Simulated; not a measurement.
# Simulated STM of Hf(0001)-(√3×√3)R30°-S, hcp site, part 2 of 2

What would an STM show on Hf(0001)-(√3×√3)R30°-S, hcp site at several biases?

Plane-wave DFT, PBE-D3(BJ), built-in PAW (the session's first sound run).

So far, work function, upper face (eV): step 2 (relaxation, PBE D3(BJ)) 4.54; step 3 (band densities for the images, PBE D3(BJ)) 4.49; step 4 (another functional: hamiltonian.xc = "lda") 4.76.

## Step 5: Another functional: hamiltonian.xc = "rpbe"

This step: plane-wave DFT, RPBE, built-in PAW; Tersoff-Hamann images, but for the change named below.

The geometry is kept and the functional is RPBE; other changes against the main runs: but for the change named below files and no dispersion term, which doesn't act on the electrons.

Input file input.yaml:

```yaml
crystal:
  lattice:
    - [5.5425625842, 0.0, 0.0]
    - [2.7712812921, 4.8, 0.0]
    - [0.0, 0.0, 26.7708153469]
  atoms:
    - { symbol: Hf, position: [0.0, 0.3333333333, 0.317509941] }
    - { symbol: Hf, position: [0.3333333333, 0.6666666667, 0.317509941] }
    - { symbol: Hf, position: [0.6666666667, 0.0, 0.317509941] }
    - { symbol: Hf, position: [-1.7e-09, 0.0, 0.412060666] }
    - { symbol: Hf, position: [0.333333335, 0.3333333317, 0.412060666] }
    - { symbol: Hf, position: [0.6666666667, 0.6666666683, 0.412060666] }
    - { symbol: Hf, position: [0.0, 0.3333333333, 0.5081987374] }
    - { symbol: Hf, position: [0.3333333333, 0.6666666667, 0.5081987374] }
    - { symbol: Hf, position: [0.6666666667, 0.0, 0.5083981051] }
    - { symbol: Hf, position: [-0.0054364879, 0.0, 0.5990572499] }
    - { symbol: Hf, position: [0.3387698212, 0.3278968454, 0.5990572499] }
    - { symbol: Hf, position: [0.6666666667, 0.6721031546, 0.5990572499] }
    - { symbol: S, position: [0.6666666667, 1.0, 0.6652411295] }
kpoints:
  mp_grid: { grid: [12, 12, 1] }
hamiltonian:
  xc: rpbe
scf:
  occupations: { method: fermi_dirac, width: 0.05 }
  convergence: { dr2_threshold: 1.0e-09 }
  n_extra_bands: 26
efield:
  axis: 3
  dipole_correction: true
  ramp_position: 0.97
  ramp_width: 0.06
output:
  band_densities: [{ e_range: [-0.4, 0] }, { e_range: [0, 0.4] }]
  write_potential: true
  write_density: true
  volumetric_format: npy
```

On the command line:

```bash
$ dft run input.yaml --threads 4 --pin off --max-ram 6144MiB --backend cpu --events-out ev --progress --plain --runs-dir out
```

Elapsed: 1.9 min, on 4 threads of Arm Neoverse V2, shared host; peak memory 4.2 GiB.

This step gave:

- energy at zero smearing: -189708.5653 eV
- work function, upper face: 4.370 eV
- work function, lower face: 4.283 eV
- dipole along the normal: -0.01289 e·Å
- decay constant at -0.4 V: 1.223 Å⁻¹
- decay constant at +0.4 V: 1.191 Å⁻¹
- step between the vacuum levels: 0.08770 eV

Tip height over the top atom over a1 and a2. Constant current at the density 3.938e-06 e/Å^3, sample bias -0.4 V.

Ten even steps from '0' (2.81 Å) to '9' (3.31 Å):
```
32211000146799998765
32211100124688998765
32221110123567888764
22112111112456777654
21111221112345565542
10011222212233444321
00001122221222333221
00001122211112222210
00001112111111122211
10011112111001111211
11111122211000011121
21111222221000001122
22212223332210000112
22212233444321100112
22111234556554221111
21111124567776542211
21110123567888764322
21110012468899876532
22110001467999987653
32110000257899998754
```
Columns: a1 from 0 to 0.95; rows upwards: a2 from 0 to 0.95.

Tip height over the top atom over a1 and a2. Constant current at the density 1.682e-05 e/Å^3, sample bias +0.4 V.

Ten even steps from '0' (2.87 Å) to '9' (3.06 Å):
```
99876420024678877889
89887542234678877678
67887754445788876555
45778776666889875433
13567887777899986311
01357888888899987410
01246788888899997531
11246788877789998753
33356788776677888765
55566788765556678876
76677888765333567887
87778999875311246788
88888999975310124678
88888899987410013578
88777789998631113567
87766668898754334577
87754445788876555678
88754223467887767889
98764200246788778899
99864200025678888999
```
Columns: a1 from 0 to 0.95; rows upwards: a2 from 0 to 0.95.

The work function comes to 4.37 eV, -0.12 eV from the first level.

## Step 6: A changed input

This step: plane-wave DFT, PBE-D3(BJ), built-in PAW; Tersoff-Hamann images.

A run with a changed input: it repeats the earlier run that gave the images with kpoints.mp_grid.grid from [12, 12, 1] to [3, 3, 1]; its output block differs too.

input.yaml, as its differences from that of step 5:

```diff
@@ -20,5 +20,6 @@
 kpoints:
-  mp_grid: { grid: [12, 12, 1] }
+  mp_grid: { grid: [3, 3, 1] }
 hamiltonian:
-  xc: rpbe
+  xc: pbe
+  dispersion: d3bj
 scf:
```

Wall time 16 s (4 threads); peak memory 2 GiB; 63 s of CPU time.

| quantity | this run | earlier run | difference |
| --- | --- | --- | --- |
| work function, upper face (eV) | 4.466 | 4.493 | -0.027 |
| work function, lower face (eV) | 4.395 | 4.388 | 0.0061 |
| dipole along the normal (e·Å) | -0.01048 | -0.01533 | 0.0049 |
| decay constant at -0.4 V (Å⁻¹) | 1.176 | 1.242 | -0.066 |
| corrugation at -0.4 V, setpoint from 3 Å (Å) | 0.4271 | 0.5242 | -0.097 |
| decay constant at +0.4 V (Å⁻¹) | 1.169 | 1.210 | -0.040 |
| corrugation at +0.4 V, setpoint from 3 Å (Å) | 0.1930 | 0.2003 | -0.0073 |

What moves beyond 0.01 in its unit (for the dipole 0.5 % and 5e-5 e·Å, for corrugations under 0.1 Å a tenth of their size): dipole along the normal (+0.00486 e·Å), corrugation at -0.4 V, setpoint from 3 Å (-0.0971 Å), decay constant at -0.4 V (-0.0659 Å⁻¹), decay constant at +0.4 V (-0.0402 Å⁻¹) and work function, upper face (-0.027 eV).

The change shows in the results, which are not taken further.

## Step 7: A changed input

Another changed input: it repeats the earlier run that gave the images with efield.dipole_correction from true to false and efield.amplitude to 0.05; its output block differs too.

input.yaml, as its differences from that of step 6:

```diff
@@ -20,3 +20,3 @@
 kpoints:
-  mp_grid: { grid: [3, 3, 1] }
+  mp_grid: { grid: [12, 12, 1] }
 hamiltonian:
@@ -30,5 +30,6 @@
   axis: 3
-  dipole_correction: true
+  dipole_correction: false
   ramp_position: 0.97
   ramp_width: 0.06
+  amplitude: 0.05
 output:
```

The job ended after 1.9 min (4 threads; peak memory 4.2 GiB; 7.7 min of CPU time).

| quantity | this run | earlier run | difference |
| --- | --- | --- | --- |
| dipole along the normal (e·Å) | 0.1394 | -0.01533 | 0.15 |
| decay constant at -0.4 V (Å⁻¹) | 1.281 | 1.242 | 0.039 |
| corrugation at -0.4 V, setpoint from 3 Å (Å) | 0.5288 | 0.5242 | 0.0046 |
| decay constant at +0.4 V (Å⁻¹) | 1.248 | 1.210 | 0.039 |
| corrugation at +0.4 V, setpoint from 3 Å (Å) | 0.1999 | 0.2003 | -3.6e-4 |

The applied field differs between the two, so the dipoles differ in any case.

With the dipole correction off, the periodic images add a field of their own to the typed one.

Besides the dipole, what moves beyond 0.01 in its unit (for the dipole 0.5 % and 5e-5 e·Å, for corrugations under 0.1 Å a tenth of their size): decay constant at -0.4 V (+0.0388 Å⁻¹) and decay constant at +0.4 V (+0.0387 Å⁻¹).

These numbers are not those of the isolated slab.

## Step 8: What came out

| Property | Result |
| --- | --- |
| work function | 4.49 eV |
| filled states, sample bias -0.05 V, setpoint the mean density at 3 Å | corrugation 1.2 Å, highest over S |
| filled states, sample bias -0.05 V, setpoint the mean density at 4.5 Å | corrugation 0.67 Å, highest over S |
| filled states, sample bias -0.4 V, setpoint the mean density at 3 Å | corrugation 0.52 Å, highest over S |
| filled states, sample bias -0.4 V, setpoint the mean density at 4.5 Å | corrugation 0.23 Å, highest over S |
| filled states, sample bias -1.2 V, setpoint the mean density at 3 Å | corrugation 0.92 Å, highest over S |
| filled states, sample bias -1.2 V, setpoint the mean density at 4.5 Å | corrugation 0.65 Å, highest over S |
| empty states, sample bias +0.05 V, setpoint the mean density at 3 Å | corrugation 0.42 Å, highest over S |
| empty states, sample bias +0.05 V, setpoint the mean density at 4.5 Å | corrugation 0.18 Å, highest over S |
| empty states, sample bias +0.4 V, setpoint the mean density at 3 Å | corrugation 0.20 Å, highest over Hf |
| empty states, sample bias +0.4 V, setpoint the mean density at 4.5 Å | corrugation 0.068 Å, highest over Hf |
| empty states, sample bias +1.2 V, setpoint the mean density at 3 Å | corrugation 0.20 Å, highest over S |
| empty states, sample bias +1.2 V, setpoint the mean density at 4.5 Å | corrugation 0.15 Å, highest 1.8 Å off the nearest upper atom (Hf) |

In words: The bright spots lie over S in the filled states and over S or, by bias and height, over Hf or, by bias and height, over a site between the upper atoms in the empty states, with corrugations from 0.068 to 1.2 Å. Between 3 and 5 Å the density falls as exp(−2κz) with κ from 1.16 to 1.31 Å⁻¹, so the current drops by a factor of 10 to 14 per ångström. Windows of 0.1 eV or less hold few states of the mesh, so their images are sensitive to sampling. The Tersoff-Hamann model takes an s-wave tip and leaves out forces between tip and sample. The in-plane cell was held at the value typed in, not relaxed. Spin-orbit coupling is left out, which matters for the bands of elements this heavy.

[Logs are printed without paths, hosts, clocks, repeated set-up lines and the standing remarks that a program may print on its own settings, such as how far it seeks lower states.]

[Hosts, paths, dates, database ids (printed as entryN), source tags and the programs' standing remarks are cut or masked in the printed files.]
